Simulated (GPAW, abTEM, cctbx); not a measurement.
## FeNi3: the scripts behind a bonding study

Short scripts, each with its output. The structure was built from the Cu3Au structure type, with a starting volume within about 10 % of a database entry's, and then relaxed; it need not be the stable form.

## 1. Build the all-electron density and subtract free atoms

```text
cell
1.0
     3.554207790    0.000000000    0.000000000
     0.000000000    3.554207790    0.000000000
     0.000000000    0.000000000    3.554207790
Ni Fe
3 1
Direct
0.000000000 0.500000000 0.500000000
0.500000000 0.000000000 0.500000000
0.500000000 0.500000000 0.000000000
0.000000000 0.000000000 0.000000000
```

```python
import numpy as np
from ase.io import read
from ase.units import Bohr
from gpaw import GPAW, PW, FermiDirac
from gpaw.calculator import GPAW as OldGPAW
from gpaw.mpi import serial_comm, world
from scipy.special import erfc
from scipy.spatial import cKDTree

atoms = read("cell.vasp")
atoms.set_initial_magnetic_moments([1.5, 1.5, 1.5, 3])
atoms.calc = GPAW(mode=PW(450), xc="PBE", kpts={"size": (7, 7, 7), "gamma": True},
                 occupations=FermiDirac(0.1), maxiter=120, symmetry={"tolerance": 1e-5}, txt="scf.txt")
atoms.get_potential_energy()
rho = atoms.calc.get_all_electron_density(gridrefinement=2)
moments = atoms.get_magnetic_moments() if atoms.calc.get_number_of_spins() == 2 else np.zeros(len(atoms))
total = atoms.get_magnetic_moment() if moments.any() else 0.0
if world.rank == 0:
    free = OldGPAW(mode=PW(450), xc="PBE", txt=None, communicator=serial_comm)
    neutral = atoms.copy()
    neutral.set_initial_magnetic_moments(None)
    free.initialize(neutral)
    free.set_positions(neutral)
    drho = rho - free.get_all_electron_density(gridrefinement=2)
    # GPAW starts from confined atoms: exchange their smooth part for that of the datasets' free atoms
    h = np.stack(np.meshgrid(*[np.fft.fftfreq(n, 1 / n) for n in drho.shape], indexing="ij"), -1)
    gabs = np.linalg.norm(h @ atoms.cell.reciprocal(), axis=-1)
    tails = np.fft.fftn(free.get_pseudo_density(gridrefinement=2))
    g, form, v0 = np.linspace(0, gabs.max(), 1500), {}, 0
    for e in set(atoms.symbols):
        idx = atoms.symbols.search(e)
        d = free.setups[idx[0]].data
        r, w = d.rgd.r_g * Bohr, d.rgd.r_g**2 * d.rgd.dr_g
        j0 = np.sinc(2 * g[:, None] * r)
        smooth = sum(f * p**2 for f, p in zip(d.f_j, d.phit_jg)) + np.sqrt(4 * np.pi) * d.nct_g
        full = sum(f * p**2 for f, p in zip(d.f_j, d.phi_jg)) + np.sqrt(4 * np.pi) * d.nc_g
        phase = sum(np.exp(-2j * np.pi * h @ s) for s in atoms.get_scaled_positions()[idx])
        tails -= np.interp(gabs, g, j0 @ (smooth * w)) * phase * drho.size / atoms.get_volume()
        form[e] = j0 @ (full * w)
        v0 += 2 * np.pi / 3 * 14.3996 * (full * w * r**2).sum() * len(idx)  # V A^3
    tails *= 0.5 * erfc((gabs - 1.8) / 0.25)  # the tails differ at long wavelengths alone
    drho += np.fft.ifftn(tails).real  # crystal minus superposed spherical free atoms
    np.save("drho.npy", drho)
    dv = atoms.get_volume() / drho.size
    print("grid", drho.shape, " electrons %.3f" % (rho.sum() * dv), " moved by bonding %.3f e" % (abs(drho).sum() * dv / 2))
    pts = np.indices(drho.shape).reshape(3, -1).T / drho.shape @ atoms.cell
    shifts = (np.indices((3, 3, 3)).reshape(3, -1).T - 1) @ atoms.cell
    images = (atoms.positions[None] + shifts[:, None]).reshape(-1, 3)
    dist, idx = cKDTree(images).query(pts, k=4)
    out = drho.ravel()[dist[:, 0] > 0.5]
    print("deformation density beyond 0.5 A of the nuclei: max %.3f, min %.3f e/A^3" % (out.max(), out.min()))
    tie = dist < dist[:, :1] + 1e-4
    q = -np.bincount((idx % len(atoms))[tie], (drho.ravel()[:, None] / tie.sum(1, keepdims=True) * tie)[tie], len(atoms)) * dv
    print("atom        x       y       z   Voronoi charge  moment")
    for a, s, c, m in zip(atoms, atoms.get_scaled_positions(), q, moments):
        print("%-2s%-3d %7.4f %7.4f %7.4f %10.3f %10.2f" % (a.symbol, a.index + 1, *s, c, m))
    np.savez("free.npz", g=g, **form)
    print("mean inner potential of superposed free atoms %.3f V" % (v0 / atoms.get_volume()))
    print("total magnetic moment %.3f muB" % total)
```

```console
$ OMP_NUM_THREADS=1 mpirun -n 4 gpaw python run.py > gpaw.log
```

```text
grid (36, 36, 36)  electrons 110.000  moved by bonding 0.431 e
deformation density beyond 0.5 A of the nuclei: max 0.243, min -0.110 e/A^3
atom        x       y       z   Voronoi charge  moment
Ni1    0.0000  0.5000  0.5000     -0.033       0.71
Ni2    0.5000  0.0000  0.5000     -0.033       0.71
Ni3    0.5000  0.5000  0.0000     -0.033       0.71
Fe4    0.0000  0.0000  0.0000      0.099       2.89
mean inner potential of superposed free atoms 27.392 V
total magnetic moment 4.893 muB
```

Time: 30 s on 4 cores of Arm Neoverse N1 (shared host), peak memory 0.72 GiB.

## 2. Fourier-transform the difference

```python
from cctbx import adptbx, crystal, miller, xray
from cctbx.eltbx import tiny_pse
import numpy as np

cs = crystal.symmetry(unit_cell=(3.5542, 3.5542, 3.5542, 90, 90, 90), space_group_symbol='Hall: -P 4 2 3')  # Pm-3m
atoms = [  # label, site, U (iso, or U11 U22 U33 U12 U13 U23 in A^2), occupancy
    ("Ni1", (0, 0.5, 0.5), 0.0000, 1),
    ("Fe1", (0, 0, 0), 0.0000, 1),
]
xs = xray.structure(crystal_symmetry=cs)
for label, site, u, occ in atoms:
    u = adptbx.u_cif_as_u_star(cs.unit_cell(), u) if isinstance(u, tuple) else u
    xs.add_scatterer(xray.scatterer(label, site=site, u=u, occupancy=occ))
xs.scattering_type_registry(table="wk1995")
drho = np.load("drho.npy")
T = np.array([[1, 0, 0], [0, 1, 0], [0, 0, 1]])  # conventional axes in terms of the primitive ones
dF = np.fft.ifftn(drho) * 44.89815  # electrons a conventional cell, indexed by primitive hkl
ms = miller.build_set(cs, anomalous_flag=False, d_min=0.9).sort("resolution")
iam = ms.structure_factors_from_scatterers(xs, algorithm="direct").f_calc()
p1 = xs.expand_to_p1()
z = np.array([tiny_pse.table(sc.scattering_type).atomic_number() for sc in p1.scatterers()])
x = np.array(p1.sites_frac())
free = np.load("free.npz")
print("static structure factors of the conventional cell: F in electrons, V (Mott-Bethe) in volts")
print("   h  k  l      d  |F| table  |F| free   |F| DFT   change   |V| free  |V| DFT  change %")
for h, d, table in list(zip(ms.indices(), ms.d_spacings().data(), iam.data()))[:16]:
    df = dF[tuple(np.rint(np.linalg.solve(T, h)).astype(int))]
    phase = np.exp(2j * np.pi * x @ h)
    f = sum(np.interp(1 / d, free["g"], free[sc.scattering_type]) * p for sc, p in zip(p1.scatterers(), phase))
    fz = (z * phase).sum()
    c = 14.3996 * d * d / (np.pi * cs.unit_cell().volume())
    v0, v1 = abs(fz - f) * c, abs(fz - f - df) * c
    print("%4d%3d%3d %7.4f %9.3f %9.3f %9.3f %8.3f %9.3f %8.3f %8s" % (h + (d, abs(table), abs(f), abs(f + df), abs(f + df) - abs(f), v0, v1, "%.1f" % (100 * (v1 / v0 - 1)) if v0 > 0.02 else "-")))
```

```console
$ python run.py
```

```text
static structure factors of the conventional cell: F in electrons, V (Mott-Bethe) in volts
   h  k  l      d  |F| table  |F| free   |F| DFT   change   |V| free  |V| DFT  change %
   0  1  0  3.5542     2.146     2.149     2.214    0.065     0.193    0.276     43.2
   0  1  1  2.5132     2.102     2.105     2.189    0.084     0.068    0.122     80.2
   1  1  1  2.0520    80.424    79.959    79.993    0.035    12.914   12.899     -0.1
   0  2  0  1.7771    75.312    74.854    74.794   -0.060    11.331   11.350      0.2
   0  2  1  1.5895     1.928     1.897     1.931    0.034     0.026    0.018    -33.0
   1  2  1  1.4510     1.863     1.833     1.831   -0.002     0.036    0.036      1.2
   0  2  2  1.2566    60.789    60.627    60.688    0.060     7.959    7.949     -0.1
   0  3  0  1.1847     1.669     1.648     1.670    0.022     0.050    0.047     -6.3
   1  2  2  1.1847     1.669     1.648     1.622   -0.026     0.050    0.054      7.4
   0  3  1  1.1239     1.608     1.589     1.614    0.025     0.053    0.050     -6.0
   1  3  1  1.0716    53.536    53.495    53.516    0.021     6.625    6.622     -0.0
   2  2  2  1.0260    51.558    51.542    51.562    0.020     6.282    6.280     -0.0
   0  3  2  0.9858     1.434     1.418     1.426    0.008     0.058    0.057     -1.4
   1  3  2  0.9499     1.380     1.364     1.367    0.003     0.059    0.058     -0.5
```

Time: 0.41 s on 1 core of Arm Neoverse N1 (shared host), peak memory 0.07 GiB.

## 3. Propagate a plane wave with and without the bonding term

```python
import abtem
import numpy as np
from ase.build import make_supercell
from ase.io import read

abtem.config.set({"dask.lazy": False, "fft": "fftw", "diagnostics.progress_bar": False})
M = [[0, 0, -1], [-1, 1, 0], [1, 1, 0]]  # rows: x, y and beam direction in the primitive cell's axes
unit = make_supercell(read("cell.vasp"), M)
unit.set_cell(list(unit.cell.lengths()) + [90, 90, 90], scale_atoms=True)
unit.positions[:, 2] += 0.6283  # keeps atomic planes off the slice boundaries
unit.wrap()
slab = unit * (1, 1, 120)
print(slab.get_chemical_formula(), "| box %.2f x %.2f x %.2f A" % tuple(slab.cell.lengths()))

# change of the potential by bonding, from the DFT deformation density (Poisson's equation term by term)
drho = np.load("drho.npy")
prim = read("cell.vasp")
h = np.stack(np.meshgrid(*[np.fft.fftfreq(n, 1 / n) for n in drho.shape], indexing="ij"), -1).reshape(-1, 3).astype(int)
g2 = ((h @ prim.cell.reciprocal()) ** 2).sum(1)
keep = (g2 > 0) & (g2 < 2.5**2)
shape = (102, 144, 32)
vg = np.zeros(shape, complex)
hm = h[keep] @ np.array(M).T
move = np.exp(-2j * np.pi * hm[:, 2] * (0.6283 / unit.cell[2, 2] - 0.5 / shape[2]))  # the same shift, sampled at mid-points
vg[tuple(hm.T % np.array(shape)[:, None])] = -14.3996 / np.pi * (np.fft.fftn(drho).ravel() / drho.size)[keep] / g2[keep] * move
dV = np.fft.ifftn(vg).real * vg.size
dV = dV.reshape(102, 144, 4, 8).mean(3) * unit.cell[2, 2] / 4  # V A, projected in each slice
dV = np.tile(dV.transpose(2, 0, 1), (120, 1, 1))


def build(atoms):
    p = abtem.Potential(atoms, gpts=(102, 144), slice_thickness=[slab.cell[2, 2] / 480] * 480,
                        parametrization="lobato", projection="infinite", exit_planes=40).build()
    p.array[:] += BONDING * dV
    return p


def potentials():
    yield build(slab)  # atoms at rest


for label, BONDING in (("IAM", 0.0), ("DFT", 1.0)):
    print("=====", label)
    potential = build(slab)
    print("grid", potential.gpts, "slices", potential.num_slices)
    thickness = potential.exit_thicknesses
    wave = abtem.PlaneWave(energy=200000)
    dp = np.mean([wave.multislice(p).diffraction_patterns(max_angle="valid").array for p in potentials()], axis=0)
    hkl = [(0, 0, 0), (0, 0, 1), (1, -1, 0), (1, -1, 1), (0, 0, 2), (1, -1, 2), (2, -2, 0)]
    nx, ny = dp.shape[-2:]
    print("intensity of each beam, fraction of the incident wave")
    print("  t (A)" + "".join("%9s" % " ".join(map(str, h)) for h in hkl) + "  diffuse    total")
    grid = np.zeros((nx, ny), bool)
    grid[nx // 2 % 1::1, ny // 2 % 1::1] = True
    for t, a in list(zip(thickness, dp))[1:]:
        idx = [np.rint(np.array(M) @ np.linalg.solve([[1, 0, 0], [0, 1, 0], [0, 0, 1]], h)).astype(int) for h in hkl]
        print("%7.1f" % t + "".join("%9.5f" % a[nx // 2 + i[0] * 1, ny // 2 + i[1] * 1] for i in idx) + "%9.4f%9.4f" % (a[~grid].sum(), a.sum()))
```

```console
$ python run.py
```

```text
Fe240Ni720 | box 3.55 x 5.03 x 603.17 A
===== IAM
grid (102, 144) slices 480
intensity of each beam, fraction of the incident wave
  t (A)    0 0 0    0 0 1   1 -1 0   1 -1 1    0 0 2   1 -1 2   2 -2 0  diffuse    total
   50.3  0.81028  0.00003  0.00003  0.00892  0.01130  0.00003  0.00804   0.0000   0.9824
  100.5  0.62619  0.00024  0.00008  0.01789  0.02384  0.00008  0.01508   0.0000   0.9686
  150.8  0.64495  0.00060  0.00013  0.01538  0.02299  0.00005  0.01207   0.0000   0.9567
  201.1  0.79088  0.00057  0.00023  0.00473  0.01052  0.00003  0.00385   0.0000   0.9531
  251.3  0.81187  0.00013  0.00034  0.00284  0.00301  0.00013  0.00191   0.0000   0.9517
  301.6  0.67015  0.00015  0.00029  0.01361  0.01035  0.00024  0.01052   0.0000   0.9516
  351.8  0.64510  0.00092  0.00007  0.01526  0.01323  0.00015  0.01121   0.0000   0.9510
  402.1  0.76183  0.00131  0.00005  0.00634  0.00815  0.00004  0.00381   0.0000   0.9501
  452.4  0.83842  0.00066  0.00035  0.00071  0.00465  0.00012  0.00162   0.0000   0.9449
  502.6  0.74421  0.00003  0.00066  0.00762  0.01013  0.00029  0.00674   0.0000   0.9414
  552.9  0.59688  0.00048  0.00067  0.01968  0.02006  0.00027  0.01410   0.0000   0.9379
  603.2  0.65570  0.00142  0.00043  0.01710  0.01533  0.00011  0.01090   0.0000   0.9300
===== DFT
grid (102, 144) slices 480
intensity of each beam, fraction of the incident wave
  t (A)    0 0 0    0 0 1   1 -1 0   1 -1 1    0 0 2   1 -1 2   2 -2 0  diffuse    total
   50.3  0.81023  0.00003  0.00002  0.00900  0.01116  0.00003  0.00808   0.0000   0.9824
  100.5  0.62592  0.00031  0.00006  0.01809  0.02349  0.00006  0.01516   0.0000   0.9686
  150.8  0.64462  0.00083  0.00016  0.01560  0.02259  0.00003  0.01214   0.0000   0.9567
  201.1  0.79086  0.00087  0.00028  0.00482  0.01024  0.00001  0.00386   0.0000   0.9532
  251.3  0.81169  0.00038  0.00037  0.00281  0.00292  0.00015  0.00190   0.0000   0.9517
  301.6  0.66860  0.00042  0.00027  0.01365  0.01039  0.00026  0.01061   0.0000   0.9516
  351.8  0.64283  0.00146  0.00004  0.01539  0.01323  0.00015  0.01132   0.0000   0.9510
  402.1  0.76104  0.00201  0.00006  0.00641  0.00795  0.00001  0.00383   0.0000   0.9501
  452.4  0.83872  0.00116  0.00040  0.00073  0.00433  0.00012  0.00160   0.0000   0.9448
  502.6  0.74292  0.00031  0.00075  0.00778  0.00999  0.00029  0.00684   0.0000   0.9414
  552.9  0.59401  0.00080  0.00079  0.01997  0.02013  0.00023  0.01430   0.0000   0.9379
  603.2  0.65519  0.00194  0.00050  0.01717  0.01537  0.00006  0.01097   0.0000   0.9299
```

Time: 12 s.

## 4. Rock the beam across one reflection

```python
import abtem
import numpy as np
from ase.build import make_supercell
from ase.io import read

abtem.config.set({"dask.lazy": False, "fft": "fftw", "diagnostics.progress_bar": False})
M = [[0, 0, -1], [-1, 1, 0], [1, 1, 0]]  # rows: x, y and beam direction in the primitive cell's axes
unit = make_supercell(read("cell.vasp"), M)
unit.set_cell(list(unit.cell.lengths()) + [90, 90, 90], scale_atoms=True)
unit.positions[:, 2] += 0.6283  # keeps atomic planes off the slice boundaries
unit.wrap()
slab = unit * (1, 1, 100)
print(slab.get_chemical_formula(), "| box %.2f x %.2f x %.2f A" % tuple(slab.cell.lengths()))

# change of the potential by bonding, from the DFT deformation density (Poisson's equation term by term)
drho = np.load("drho.npy")
prim = read("cell.vasp")
h = np.stack(np.meshgrid(*[np.fft.fftfreq(n, 1 / n) for n in drho.shape], indexing="ij"), -1).reshape(-1, 3).astype(int)
g2 = ((h @ prim.cell.reciprocal()) ** 2).sum(1)
keep = (g2 > 0) & (g2 < 2.5**2)
shape = (79, 112, 32)
vg = np.zeros(shape, complex)
hm = h[keep] @ np.array(M).T
move = np.exp(-2j * np.pi * hm[:, 2] * (0.6283 / unit.cell[2, 2] - 0.5 / shape[2]))  # the same shift, sampled at mid-points
vg[tuple(hm.T % np.array(shape)[:, None])] = -14.3996 / np.pi * (np.fft.fftn(drho).ravel() / drho.size)[keep] / g2[keep] * move
dV = np.fft.ifftn(vg).real * vg.size
dV = dV.reshape(79, 112, 4, 8).mean(3) * unit.cell[2, 2] / 4  # V A, projected in each slice
dV = np.tile(dV.transpose(2, 0, 1), (100, 1, 1))


def build(atoms):
    p = abtem.Potential(atoms, gpts=(79, 112), slice_thickness=[slab.cell[2, 2] / 400] * 400,
                        parametrization="lobato", projection="infinite", exit_planes=100).build()
    p.array[:] += BONDING * dV
    return p


def potentials():
    yield build(slab)  # atoms at rest


for label, BONDING in (("IAM", 0.0), ("DFT", 1.0)):
    print("=====", label)
    potential = build(slab)
    print("grid", potential.gpts, "slices", potential.num_slices)
    thickness = potential.exit_thicknesses
    h = np.array(M) @ np.linalg.solve(np.array([[1, 0, 0], [0, 1, 0], [0, 0, 1]]), [1, -1, 1])
    ix, iy = round(h[0]) * 1, round(h[1]) * 1
    gxy = h[:2] / unit.cell.lengths()[:2]
    along = gxy / np.hypot(*gxy)
    across = np.array([-along[1], along[0]])
    bragg = 500 * abtem.PlaneWave(energy=200000).wavelength * np.hypot(*gxy)
    print("Bragg angle %.3f mrad; beam tilted 37 mrad off the zone axis across the row" % bragg)
    print("dark-field intensity of 1 -1 1 against tilt along the row, in Bragg angles")
    print("  t (A)" + "".join("%8.2f" % s for s in [0.2, 0.4, 0.6, 0.8, 1.0, 1.2, 1.4, 1.6, 1.8, 2.0, 2.2, 2.4, 2.6]))
    rows = []
    row = [(n * ix, n * iy) for n in range(-8, 9)]
    for s in [0.2, 0.4, 0.6, 0.8, 1.0, 1.2, 1.4, 1.6, 1.8, 2.0, 2.2, 2.4, 2.6]:
        tilt = -s * bragg * along + 37 * across
        dp = abtem.PlaneWave(energy=200000, tilt=tuple(tilt)).multislice(potential).diffraction_patterns(max_angle="valid").array
        rows.append(dp[:, dp.shape[1] // 2 + ix, dp.shape[2] // 2 + iy])
        if s == 1.0:
            cx, cy = dp.shape[1] // 2, dp.shape[2] // 2
            share = sum(dp[:, cx + i, cy + j] for i, j in row if abs(i) < cx and abs(j) < cy) / dp.sum(axis=(1, 2))
            total = dp.sum(axis=(1, 2))
    for t, a in list(zip(thickness, np.array(rows).T))[1:]:
        print("%7.1f" % t + "".join("%8.4f" % v for v in a))
    print("at the Bragg tilt, share in the row:", share[1:].round(3).tolist(), "total:", total[1:].round(3).tolist())
```

```console
$ python run.py
```

```text
Fe200Ni600 | box 3.55 x 5.03 x 502.64 A
===== IAM
grid (79, 112) slices 400
Bragg angle 6.111 mrad; beam tilted 37 mrad off the zone axis across the row
dark-field intensity of 1 -1 1 against tilt along the row, in Bragg angles
  t (A)    0.20    0.40    0.60    0.80    1.00    1.20    1.40    1.60    1.80    2.00    2.20    2.40    2.60
  125.7  0.3358  0.3958  0.4392  0.4743  0.4991  0.5026  0.4666  0.3950  0.3071  0.2191  0.1427  0.0900  0.0641
  251.3  0.0352  0.0420  0.0053  0.0953  0.4055  0.4643  0.2683  0.0871  0.0176  0.0261  0.0345  0.1328  0.0837
  377.0  0.2276  0.1519  0.2611  0.4469  0.1264  0.0574  0.0341  0.2485  0.3391  0.0333  0.0088  0.0170  0.1202
  502.6  0.1732  0.0201  0.0001  0.0397  0.2742  0.3159  0.5323  0.0795  0.1352  0.1836  0.0280  0.0186  0.0647
at the Bragg tilt, share in the row: [0.6869999766349792, 0.5130000114440918, 0.6449999809265137, 0.7620000243186951] total: [0.9929999709129333, 0.9900000095367432, 0.9829999804496765, 0.9769999980926514]
===== DFT
grid (79, 112) slices 400
Bragg angle 6.111 mrad; beam tilted 37 mrad off the zone axis across the row
dark-field intensity of 1 -1 1 against tilt along the row, in Bragg angles
  t (A)    0.20    0.40    0.60    0.80    1.00    1.20    1.40    1.60    1.80    2.00    2.20    2.40    2.60
  125.7  0.3356  0.3955  0.4388  0.4739  0.4987  0.5022  0.4664  0.3948  0.3071  0.2191  0.1427  0.0900  0.0640
  251.3  0.0356  0.0423  0.0054  0.0961  0.4067  0.4654  0.2693  0.0875  0.0172  0.0256  0.0343  0.1327  0.0835
  377.0  0.2267  0.1516  0.2610  0.4462  0.1268  0.0572  0.0341  0.2483  0.3403  0.0340  0.0088  0.0170  0.1201
  502.6  0.1751  0.0206  0.0002  0.0403  0.2725  0.3149  0.5305  0.0789  0.1333  0.1822  0.0283  0.0185  0.0644
at the Bragg tilt, share in the row: [0.6869999766349792, 0.5130000114440918, 0.6449999809265137, 0.7609999775886536] total: [0.9929999709129333, 0.9900000095367432, 0.9829999804496765, 0.9769999980926514]
```

Time: 34 s.

[Outputs are excerpts: Python notices, other lines and further rows are left out; steps that failed or that the build refused (PBEsol, TPSS) are not shown.]

[Logs are printed without paths, hosts, clocks, repeated set-up lines and the standing remarks that a program may print on its own settings, such as how far it seeks lower states.]
